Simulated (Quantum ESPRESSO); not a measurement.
## Collinear magnetic orders of two Cr on Al sites of AlN, 3.11 Å apart with Quantum ESPRESSO

The cell holds 16 atoms: 2 Cr, 6 Al and 8 N. Cell: a = 6.224 Å, b = 6.224 Å, c = 4.982 Å, α = 90.0°, β = 90.0°, γ = 120.0°. It derives from AlN.

```yaml
method: PBE; plane waves with GBRV 1.5 PBE potentials, no spin-orbit coupling (and 1 further level or step)
program: Quantum ESPRESSO 7.5
settings_of_one_run: GBRV 1.5 PBE, cutoff 544.23 eV, 5×5×5 k-mesh, 64 bands, fermi-dirac occupations, smearing width 0.05 eV, collinear spin, SCF threshold 3.20e-8, mesh matched on, starting moments on Cr, summing to 8 μB
cost: 2 runs, 3.6 min in all on 4 MPI ranks of AMD EPYC 7B13 (Zen 3), shared host (the runs of this entry)
notes: The run is spin-polarised, with a total moment of 6.00 μB a cell (absolute 6.39). The cell was built by rule and the atoms were not relaxed, which can move these energies.
lowest_state_found: ferromagnetic (from ferro ++)
largest_site_moment: 2.12 μB
next_state_with_moments: antiferromagnetic, 103 meV a seeded atom higher
```

Only these 2 starts were compared; other wavevectors, canted and longer-period orders were not. No Hubbard term acts here. In such compounds local and semilocal functionals without one often delocalise the d electrons, and can shrink or lose moments and miss the size, sign and order of the couplings.

[Logs and program files are shortened in this print: banners, set-up blocks, solver, clock and traceback lines can be left out without a mark of their own.]

[Logs are printed without paths, hosts, clocks, repeated set-up lines and the standing remarks that a program may print on its own settings, such as how far it seeks lower states.]

[Hosts, paths, dates, database ids (printed as entryN), source tags and the programs' standing remarks are cut or masked in the printed files.]

[Where a cell is said to come from a database of computed structures, the database is the Materials Project.]
